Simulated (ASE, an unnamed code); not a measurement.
# Localised basis functions on random hcp (Re, Co, Rh, Ru, Ir) solid solution (100 atoms)

Aim: test how closely localised support functions follow the reference on random hcp (Re, Co, Rh, Ru, Ir) solid solution (100 atoms), and at what cost. A setting counts as converged where the r.m.s. difference of forces stays under 1 % of the r.m.s. force.

Calculated with the unnamed code; Kohn-Sham DFT, PBE, PAW (set soft_2), plane waves.

**1. The starting structure**

The cell holds 100 atoms: 20 Re, 20 Ir, 20 Rh, 20 Ru and 20 Co. Cell: a = 13.440 Å, b = 13.440 Å, c = 8.602 Å, α = 90.0°, β = 90.0°, γ = 120.0°. It derives from Re and Ru, Ir, Rh and Co. Hcp lattice (a = 2.688 Å, c = 4.301 Å, the mean of the end members), 5 x 5 x 2 cells, metal sites filled at random with 20 Re, 20 Co, 20 Rh, 20 Ru, 20 Ir; every coordinate displaced by a Gaussian of 0.03 Å.

What the set-up can't give: The host structure and its lattice constant were typed by rule, without a check against the phase diagram. The levels lack spin–orbit coupling, which is large for the heavy elements here.

**2. Plane-wave single point**

This run is the reference for what follows, at a cutoff of 420 eV.

input.yaml

```yaml
crystal:
  lattice:
    - [13.44, 0.0, 0.0]
    - [-6.72, 11.63938, 0.0]
    - [0.0, 0.0, 8.602]
  atoms:
    - { symbol: Re, position: [0.00315, 0.99835, 0.00052] }
    - { symbol: Ir, position: [0.07115, 0.13614, 0.24378] }
    - { symbol: Rh, position: [0.00042, 0.00223, 0.50186] }
    - { symbol: Re, position: [0.06823, 0.13642, 0.75219] }
    - { symbol: Ru, position: [0.99724, 0.198, 0.9987] }
    - { symbol: Co, position: [0.06897, 0.33821, 0.24928], spin: 1.7 }
    - { symbol: Co, position: [0.99553, 0.19706, 0.49144], spin: 1.7 }
    - { symbol: Rh, position: [0.07092, 0.33587, 0.75371] }
    - { symbol: Ru, position: [0.99757, 0.39918, 0.00267] }
    - { symbol: Rh, position: [0.06746, 0.5326, 0.24382] }
    - { symbol: Ir, position: [0.0022, 0.40288, 0.50701] }
    - { symbol: Rh, position: [0.06578, 0.53326, 0.74566] }
    - { symbol: Rh, position: [0.99825, 0.60129, 0.9948] }
    - { symbol: Ru, position: [0.06637, 0.73031, 0.248] }
    - { symbol: Re, position: [0.00061, 0.60072, 0.50156] }
    - { symbol: Co, position: [0.06577, 0.73202, 0.75007], spin: 1.7 }
    - { symbol: Re, position: [0.00071, 0.80145, 3.0e-05] }
    - { symbol: Re, position: [0.0683, 0.93798, 0.2428] }
    - { symbol: Co, position: [0.9995, 0.80139, 0.50337], spin: 1.7 }
    - { symbol: Co, position: [0.07124, 0.93839, 0.75298], spin: 1.7 }
    - { symbol: Rh, position: [0.19535, 0.99915, 0.99781] }
    - { symbol: Re, position: [0.26557, 0.1328, 0.25107] }
    - { symbol: Co, position: [0.1978, 0.99656, 0.49645], spin: 1.7 }
    - { symbol: Ru, position: [0.26871, 0.13442, 0.74907] }
    - { symbol: Ir, position: [0.20087, 0.19866, 0.00214] }
    - { symbol: Co, position: [0.26333, 0.33059, 0.25435], spin: 1.7 }
    - { symbol: Ru, position: [0.19709, 0.1977, 0.50176] }
    - { symbol: Rh, position: [0.26697, 0.33461, 0.74731] }
    - { symbol: Co, position: [0.20269, 0.40083, 0.99934], spin: 1.7 }
    - { symbol: Ru, position: [0.2714, 0.5389, 0.25152] }
    - { symbol: Ir, position: [0.20296, 0.40119, 0.4976] }
    - { symbol: Co, position: [0.26315, 0.52827, 0.74691], spin: 1.7 }
    - { symbol: Re, position: [0.19488, 0.59689, 0.00489] }
    - { symbol: Ir, position: [0.26538, 0.73397, 0.24862] }
    - { symbol: Rh, position: [0.19666, 0.60086, 0.49997] }
    - { symbol: Re, position: [0.27146, 0.73381, 0.75018] }
    - { symbol: Co, position: [0.19556, 0.80113, 0.00017], spin: 1.7 }
    - { symbol: Ir, position: [0.2659, 0.93332, 0.25617] }
    - { symbol: Co, position: [0.19966, 0.79892, 0.5021], spin: 1.7 }
    - { symbol: Co, position: [0.2656, 0.9312, 0.7507], spin: 1.7 }
    - { symbol: Rh, position: [0.39703, 0.99863, 0.00125] }
    - { symbol: Ir, position: [0.46475, 0.13173, 0.2519] }
    - { symbol: Ru, position: [0.3976, 0.99608, 0.49698] }
    - { symbol: Re, position: [0.46935, 0.13242, 0.74577] }
    - { symbol: Co, position: [0.40225, 0.20324, 0.0015], spin: 1.7 }
    - { symbol: Re, position: [0.46494, 0.33413, 0.25171] }
    - { symbol: Re, position: [0.403, 0.19958, 0.50227] }
    - { symbol: Re, position: [0.46747, 0.33548, 0.7455] }
    - { symbol: Ru, position: [0.4015, 0.40103, 0.99369] }
    - { symbol: Rh, position: [0.46766, 0.53173, 0.25594] }
    - { symbol: Co, position: [0.39947, 0.39969, 0.50241], spin: 1.7 }
    - { symbol: Ru, position: [0.46442, 0.52951, 0.75029] }
    - { symbol: Ru, position: [0.39887, 0.60424, 0.00377] }
    - { symbol: Ru, position: [0.4685, 0.73933, 0.24461] }
    - { symbol: Rh, position: [0.40134, 0.60178, 0.50743] }
    - { symbol: Rh, position: [0.46598, 0.73164, 0.75177] }
    - { symbol: Co, position: [0.39839, 0.80316, 0.99797], spin: 1.7 }
    - { symbol: Rh, position: [0.4653, 0.93009, 0.24787] }
    - { symbol: Co, position: [0.40436, 0.80034, 0.49784], spin: 1.7 }
    - { symbol: Ir, position: [0.46808, 0.93504, 0.74705] }
    - { symbol: Ir, position: [0.60116, 0.00116, 0.00135] }
    - { symbol: Ru, position: [0.66399, 0.13048, 0.25128] }
    - { symbol: Ir, position: [0.6003, 0.00093, 0.49826] }
    - { symbol: Ir, position: [0.66254, 0.13448, 0.75427] }
    - { symbol: Ir, position: [0.59939, 0.19549, 0.99915] }
    - { symbol: Rh, position: [0.66492, 0.33194, 0.25584] }
    - { symbol: Co, position: [0.59775, 0.19878, 0.50164], spin: 1.7 }
    - { symbol: Ir, position: [0.66764, 0.33448, 0.75102] }
    - { symbol: Re, position: [0.60185, 0.4026, 0.99771] }
    - { symbol: Ru, position: [0.66636, 0.53441, 0.24909] }
    - { symbol: Ir, position: [0.59902, 0.40037, 0.49468] }
    - { symbol: Ru, position: [0.66748, 0.53342, 0.7469] }
    - { symbol: Rh, position: [0.60079, 0.60332, 0.00412] }
    - { symbol: Re, position: [0.66373, 0.73002, 0.24849] }
    - { symbol: Re, position: [0.59847, 0.59837, 0.50355] }
    - { symbol: Rh, position: [0.67099, 0.7342, 0.74913] }
    - { symbol: Ru, position: [0.59974, 0.8011, 0.99577] }
    - { symbol: Ir, position: [0.66355, 0.92973, 0.2551] }
    [... 16 atom lines left out ...]
    - { symbol: Ru, position: [0.80105, 0.59919, 0.49936] }
    - { symbol: Ir, position: [0.86468, 0.72997, 0.75051] }
    - { symbol: Ir, position: [0.80192, 0.79673, 0.99896] }
    - { symbol: Re, position: [0.8641, 0.93357, 0.25005] }
    - { symbol: Rh, position: [0.79772, 0.80119, 0.50125] }
    - { symbol: Ru, position: [0.86743, 0.93381, 0.75155] }
magnetization:
  spin_polarized: true
kpoints:
  mp_grid: { grid: [2, 2, 2] }
hamiltonian:
  xc: pbe
scf:
  occupations: { method: methfessel_paxton, width: 0.15 }
output:
  forces: true
  stress: true
  populations: true
  dos:
    method: { smearing: { sigma: 0.08 } }
    de: 0.1
    projected: { site_lists: { Co: [Co], Ir: [Ir], Re: [Re], Rh: [Rh], Ru: [Ru] } }
  eigenvalues: true
  write_density: true
  write_potential: true
  volumetric_format: npy
```

Run with:

```bash
> dft run input.yaml --threads 32 --pin off --max-ram 143360MiB --backend cuda --events-out ev --progress --plain --runs-dir out
```

Numbers of over 12 decimals in the logs are rounded to 6 here.

The program printed:

```text
Engine: dft, aarch64-unknown-linux-gnu
Pseudopotentials: kind: paw
Pseudopotential: Re, paw, valence charge 15, recommended cutoff 420 eV (normal), Re.paw
Pseudopotential: Ir, paw, valence charge 17, recommended cutoff 420 eV (normal), Ir.paw
Pseudopotential: Rh, paw, valence charge 17, recommended cutoff 420 eV (normal), Rh.paw
Pseudopotential: Ru, paw, valence charge 16, recommended cutoff 420 eV (normal), Ru.paw
Pseudopotential: Co, paw, valence charge 17, recommended cutoff 420 eV (normal), Co.paw
[... 5 lines on functional and potentials left out ...]
concurrent solve slots: 8 of 16 are kept, ahead of what memory takes: more than one for each k-point, shared evenly by the spin channels, would have no more bands in work at once but by rounding (a spin channel can take two rounds on 8, not one)
device memory: the entry about to start is reckoned to put 56.1 GiB on a device that reports 182.5 GiB free
GPU FFT provider: cuFFT
GPU libraries: cuBLAS 13.8.1, cuFFT 12.4.0, cuSOLVER 12.3.2
GPU matrix products: emulated (plane waves: as basis.precision tells), large ones in fixed point in workspaces of 1.00 GiB
Crystal: 100 atoms, lattice volume = 1345.639 Å³
Basis set: ecut = 420 eV, 26321 PW (Γ), exchange–correlation on 180×180×120 points (8 copies of the dense FFT grid, shifted against one another)
Bands: 1005, of which v1, the nominal top of the filled ones, is band 820 counted from 1 (819 counted from 0)
Symmetry: 1 space group operations
Space group: P1 (ITA 1), of the structure as read, at distance tolerance 1.1e-4 Å
Magnetic group: BNS 1.1 (UNI 1), of the structure as read, at distance tolerance 1.1e-4 Å
k-points: 8
[... 11 lines on functional and potentials left out ...]
Initial density: superposition of atomic densities (chi_scale 0.1, normalization cell)
Starting moments: Σ|m| = 34 μB on 20 of 100 sites
Initial wavefunctions: pseudopotential atomic-orbital guess
GPU buffer pool allocated for 486000 grid points (all kernels)
GPU transforms: local potential and band sums: pruned to the plane-wave sphere, on 90×90×60
Functional: x = pbe(κ = 0.804, μ = 0.219515), c = pbe(β = 0.066725)
SCF iter   1: F=—  HF=-804317.178210 eV  |F-HF|=—  |Δ(HF+E_count)|=         —  Δρ=1.82e-1 (↑8.65e-2 ↓1.82e-1)  dr2=1.52e3  dr2_m=5.32e1  M=8.610 μB ∫|m|=10.395 μB  β_m=0.30  ethr=3.10e-3  ⟨swp⟩=4.6  Hψ=47359  notcnv=0  defer=349
preconditioner: auto → Kerker (q_TF=auto, 2.820 Å⁻¹)  [metal: Δε(μ)=0.003 eV  Ē_g=6.405 eV  σ=0.150 eV  W_gap=0.02  n_scr=498 (ndim 8)  ℏωp=29.3 eV  f_vac=0.000  D(μ)=80.50/eV (n_scr^D=806)]
spin=Collinear: Kerker preconditioning applied to the charge; magnetization (m = ρ↑ − ρ↓) channel mixes plain (no charge-response kernel on spin).
SCF iter   2: F=—  HF=-804288.956637 eV  |F-HF|=—  |Δ(HF+E_count)|=    2.82e1  S|Δr|=    0.00e0  Δρ=1.88e-1 (↑1.88e-1 ↓1.84e-1)  dr2=1.78e3  dr2_m=1.19e0  M=21.697 μB ∫|m|=28.597 μB  β_m=0.30  ethr=3.10e-3  ⟨swp⟩=3.9  Hψ=32999  notcnv=0  defer=2075
spin-set hold released at iteration 2 (site moments show no strong build): the magnetisation degrees of freedom join the quasi-Newton model from the next iteration; the mixer history was kept
SCF iter   3: F=—  HF=-804243.451137 eV  |F-HF|=—  |Δ(HF+E_count)|=    4.55e1  S|Δr|=    0.00e0  Δρ=1.06e-1 (↑4.44e-2 ↓1.06e-1)  dr2=4.78e2  dr2_m=1.57e1  M=11.380 μB ∫|m|=14.406 μB  β_m=0.30  ethr=3.10e-3  ⟨swp⟩=2.2  Hψ=34649  notcnv=0  defer=1969
SCF iter   4: F=—  HF=-804225.224122 eV  |F-HF|=—  |Δ(HF+E_count)|=    1.82e1  S|Δr|=    0.00e0  Δρ=4.82e-2 (↑2.16e-2 ↓4.82e-2)  dr2=6.58e1  dr2_m=2.99e0  M=18.560 μB ∫|m|=22.283 μB  β_m=0.28  ethr=3.10e-3  ⟨swp⟩=2.9  Hψ=20908  notcnv=0  defer=1935
SCF iter   5: F=—  HF=-804225.593984 eV  |F-HF|=—  |Δ(HF+E_count)|=   3.70e-1  S|Δr|=    0.00e0  Δρ=6.07e-2 (↑4.38e-2 ↓6.07e-2)  dr2=1.55e2  dr2_m=1.34e0  M=18.058 μB ∫|m|=22.717 μB  β_m=0.21  ethr=3.10e-3  ⟨swp⟩=3.2  Hψ=25675  notcnv=0  defer=1980  recentre
SCF iter   6: F=—  HF=-804221.398901 eV  |F-HF|=—  |Δ(HF+E_count)|=    4.20e0  S|Δr|=    0.00e0  Δρ=1.97e-2 (↑7.84e-3 ↓1.97e-2)  dr2=8.56e0  dr2_m=9.37e-1  M=18.840 μB ∫|m|=23.093 μB  β_m=0.27  ethr=3.10e-3  ⟨swp⟩=3.6  Hψ=21681  notcnv=0  defer=1960
SCF iter   7: F=—  HF=-804221.812726 eV  |F-HF|=—  |Δ(HF+E_count)|=   4.14e-1  S|Δr|=    0.00e0  Δρ=3.39e-2 (↑1.85e-2 ↓3.39e-2)  dr2=3.57e1  dr2_m=1.36e0  M=19.512 μB ∫|m|=24.160 μB  β_m=0.19  ethr=5.22e-4  ⟨swp⟩=2.5  Hψ=18321  notcnv=0  defer=1954  recentre
SCF iter   8: F=—  HF=-804221.147153 eV  |F-HF|=—  |Δ(HF+E_count)|=   6.66e-1  S|Δr|=    0.00e0  Δρ=9.27e-3 (↑8.15e-3 ↓9.27e-3)  dr2=1.64e0  dr2_m=5.36e-1  M=19.706 μB ∫|m|=24.489 μB  β_m=0.29  ethr=5.22e-4  ⟨swp⟩=2.5  Hψ=18958  notcnv=0  defer=1951
SCF iter   9: F=—  HF=-804221.317545 eV  |F-HF|=—  |Δ(HF+E_count)|=   1.70e-1  S|Δr|=    0.00e0  Δρ=1.41e-2 (↑8.68e-3 ↓1.41e-2)  dr2=5.90e0  dr2_m=5.03e-1  M=20.500 μB ∫|m|=25.381 μB  β_m=0.10  ethr=1.00e-4  ⟨swp⟩=2.0  Hψ=29042  notcnv=0  defer=1928  recentre
SCF iter  10: F=—  HF=-804221.188891 eV  |F-HF|=—  |Δ(HF+E_count)|=   1.29e-1  S|Δr|=    0.00e0  Δρ=7.30e-3 (↑5.74e-3 ↓7.30e-3)  dr2=6.15e-1  dr2_m=4.37e-1  M=20.412 μB ∫|m|=25.281 μB  β_m=0.14  ethr=1.00e-4  ⟨swp⟩=1.9  Hψ=17043  notcnv=0  defer=1928
[...]
SCF iter  73: F=—  HF=-804221.336672 eV  |F-HF|=—  |Δ(HF+E_count)|=   6.85e-8  S|Δr|=    0.00e0  Δρ=1.59e-5 (↑6.83e-6 ↓1.59e-5)  dr2=6.57e-6  dr2_m=4.07e-7  M=23.440 μB ∫|m|=29.271 μB  β_m=0.25  ethr=9.97e-11  ⟨swp⟩=2.0  Hψ=27223  notcnv=0  defer=1919
SCF iter  74: F=—  HF=-804221.336671 eV  |F-HF|=—  |Δ(HF+E_count)|=   1.51e-7  S|Δr|=    0.00e0  Δρ=4.86e-6 (↑3.53e-6 ↓4.86e-6)  dr2=6.75e-7  dr2_m=6.32e-8  M=23.440 μB ∫|m|=29.270 μB  β_m=0.30  ethr=9.97e-11  ⟨swp⟩=2.0  Hψ=16793  notcnv=0  defer=1919
SCF iter  75: F=—  HF=-804221.336671 eV  |F-HF|=—  |Δ(HF+E_count)|=   5.35e-7  S|Δr|=    0.00e0  Δρ=5.68e-6 (↑3.03e-6 ↓5.68e-6)  dr2=8.46e-7  dr2_m=7.19e-8  M=23.440 μB ∫|m|=29.270 μB  β_m=0.29  ethr=4.11e-11  ⟨swp⟩=1.5  Hψ=14616  notcnv=0  defer=1919
SCF iter  76: F=—  HF=-804221.336671 eV  |F-HF|=—  |Δ(HF+E_count)|=   1.08e-8  S|Δr|=    0.00e0  Δρ=6.21e-6 (↑2.73e-6 ↓6.21e-6)  dr2=8.27e-7  dr2_m=1.09e-7  M=23.440 μB ∫|m|=29.270 μB  β_m=0.26  ethr=4.11e-11  ⟨swp⟩=2.0  Hψ=16597  notcnv=0  defer=1919
SCF iter  77: F=—  HF=-804221.336671 eV  |F-HF|=—  |Δ(HF+E_count)|=   3.93e-8  S|Δr|=    0.00e0  Δρ=7.07e-6 (↑5.05e-6 ↓7.07e-6)  dr2=1.85e-6  dr2_m=5.87e-8  M=23.439 μB ∫|m|=29.270 μB  β_m=0.18  ethr=4.11e-11  ⟨swp⟩=2.0  Hψ=16275  notcnv=0  defer=1919
SCF iter  78: F=—  HF=-804221.336671 eV  |F-HF|=—  |Δ(HF+E_count)|=   3.03e-9  S|Δr|=    0.00e0  Δρ=3.51e-6 (↑1.44e-6 ↓3.51e-6)  dr2=2.60e-7  dr2_m=2.98e-8  M=23.439 μB ∫|m|=29.269 μB  β_m=0.24  ethr=4.11e-11  ⟨swp⟩=2.0  Hψ=26426  notcnv=0  defer=1919
SCF iter  79: F=—  HF=-804221.336671 eV  |F-HF|=—  |Δ(HF+E_count)|=   9.43e-9  S|Δr|=    0.00e0  Δρ=4.96e-6 (↑2.53e-6 ↓4.96e-6)  dr2=7.04e-7  dr2_m=3.71e-8  M=23.438 μB ∫|m|=29.269 μB  β_m=0.21  ethr=1.58e-11  ⟨swp⟩=2.0  Hψ=20608  notcnv=0  defer=1919  recentre
SCF iter  80: F=—  HF=-804221.336671 eV  |F-HF|=—  |Δ(HF+E_count)|=   1.05e-8  S|Δr|=    0.00e0  Δρ=3.22e-6 (↑1.22e-6 ↓3.22e-6)  dr2=2.17e-7  dr2_m=2.34e-8  M=23.438 μB ∫|m|=29.269 μB  β_m=0.39  ethr=1.58e-11  ⟨swp⟩=1.9  Hψ=15671  notcnv=0  defer=1919
SCF iter  81: F=—  HF=-804221.336671 eV  |F-HF|=—  |Δ(HF+E_count)|=   2.53e-8  S|Δr|=    0.00e0  Δρ=7.04e-6 (↑3.06e-6 ↓7.04e-6)  dr2=1.49e-6  dr2_m=5.49e-8  M=23.438 μB ∫|m|=29.268 μB  β_m=0.25  ethr=1.33e-11  ⟨swp⟩=2.0  Hψ=27312  notcnv=0  defer=1919  recentre
SCF iter  82: F=-804221.336671 eV  HF=-804221.336671 eV  |F-HF|=3.45e-8  |Δ(HF+E_count)|=   3.33e-8  S|Δr|=    0.00e0  Δρ=1.51e-6 (↑8.25e-7 ↓1.51e-6)  dr2=4.36e-8  dr2_m=8.85e-9  M=23.438 μB ∫|m|=29.268 μB  ethr=6.10e-12  ⟨swp⟩=12.0  Hψ=95579  notcnv=0
SCF 1 converged in 82 iterations: F = -804221.336671 eV  dr2 = 4.36e-8
  greatest PAW one-centre occupation: 1.001 electrons in one spin orbital (limit 2), on the Co atom at site 18 (counted from 0), in its partial waves of l = 1
some or all of what a close reads of its open shells is tried by no SCF: some or all of their fillings by name were not asked, since the model of its bands would take too long in so large a cell. Whether a lower state lies along it is not known (a run that goes on reads the state that it goes on from)
this state was not tested for a lower state beside it, because cold or Methfessel-Paxton smearing, or corrected tetrahedra, fill the levels in a way that the test cannot read (fill_not_monotonic; see scf.lower_state_search)
SCF converged after 82 iterations
Magnetization: 23.4378 μB (831.7189 up, 808.2811 down)
Absolute magnetization: 29.2973 μB (∫|ρ↑−ρ↓|, with the PAW one-centre terms)
Spin contamination: 3.0615 ħ² per cell (⟨S²⟩ above its minimum at these occupations)
Per-site moments (μB) at R_I (Å): [(-0.036994, 1.049966), (0.023666, 1.059827), (0.166173, 1.085185), (-0.017252, 1.082086), (0.016622, 1.069058), [...]
Free energy (F): -804221.336671 eV
Harris-Foulkes:  -804221.336671 eV  (|F-HF|=3.45e-8)
Internal energy: -804221.346208 eV  (E = F + TS)
E sigma→0 (E₀):  -804221.339055 eV
Entropy (-TS):   0.009537 eV (0.095 meV/atom)
Fermi energy:    23.136290 eV
Step filling:    the computed levels leave a gap of 0.0021 eV = 0.0 smearing widths at the electron count; against every level under it full and every level over it empty, smearing changes F+E_penalty+E_count by +3.091 meV and its σ→0 estimate by +0.707 meV
--- Per-component energies (eV) ---
  E_band       = -10487.277946
  E_kinetic    = 54119.749878
  E_local      = -153497.488768  (includes V_loc(G=0)·N_el)
  E_nonlocal   = 25459.785587
  E_hartree    = 58557.114338
  E_xc         = -24884.475753
  E_vxc        = -26566.441802  (∫ρ·V_xc dr)
  E_paw        = -528895.190140  (= ΣΔE_a)
  E_vpaw       = -27117.126158  (= ΣTr[D̂ρ^β])
  E_aug_tail   = 0.014672  (compensation charges beyond the density's cutoff)
  E_ewald      = -235080.856022
  E_smearing   = 0.009537  (= −TS)
  E_closure    = 0.000000  (closes the sum)
  Σ components = -804221.336671   (vs F -804221.336671, Δ=0.00e0)
--- Forces (eV/Å), atoms counted from 1 ---
[... 100 lines of forces left out ...]
  max |Σ_I F_I| component: 3.48e-6 eV/Å
--- Stress (GPa, compression-positive) ---
        6.746361       0.166199       0.281479
        0.166199       6.320408       0.028462
        0.281479       0.028462       4.574830
  P = ⅓ Tr σ = 5.8805 GPa (58.805 kbar)
--- Band table (eV; the first three rows and the last of 16) ---
--- Löwdin populations: 100 sites ---
  site symbol       q [e]    m [muB]
[... 100 lines, one an atom, left out ...]
  spilling = 0.009344 (of n_electrons = 1640.000000)
```

It took 30 s on 1 × NVIDIA GB200 with 32 threads of Arm Neoverse V2, shared host; peak memory 5.4 GiB.

That memory is the host's; the program planned up to 56.1 GiB on the GPU. Forces of this run were stored rounded, and per-atom blocks of the log weren't kept.

The program notes that the stability of the SCF solution was not settled.

The run gave:

```yaml
free_energy: -804221.3367 eV
free_energy_per_atom: -8042.2134 eV/atom
scf_cycles: 82
pressure: 5.881 GPa
r_m_s_force_component: 0.6464 eV/Å
longest_force: 2.887 eV/Å
fermi_energy: 23.14 eV
levels_partly_filled_by_over_2_per_cent: 193
total_moment: 23.44 μB
absolute_moment: 29.3 μB
spilling_of_the_projection: 0.009344
```

The r.m.s. force component of 0.65 eV/Å sets the scale for the differences below.

[end of part 1 of 3]

[Logs are printed without paths, hosts, clocks, repeated set-up lines and the standing remarks that a program may print on its own settings, such as how far it seeks lower states.]

[Hosts, paths, dates, database ids (printed as entryN), source tags and the programs' standing remarks are cut or masked in the printed files.]
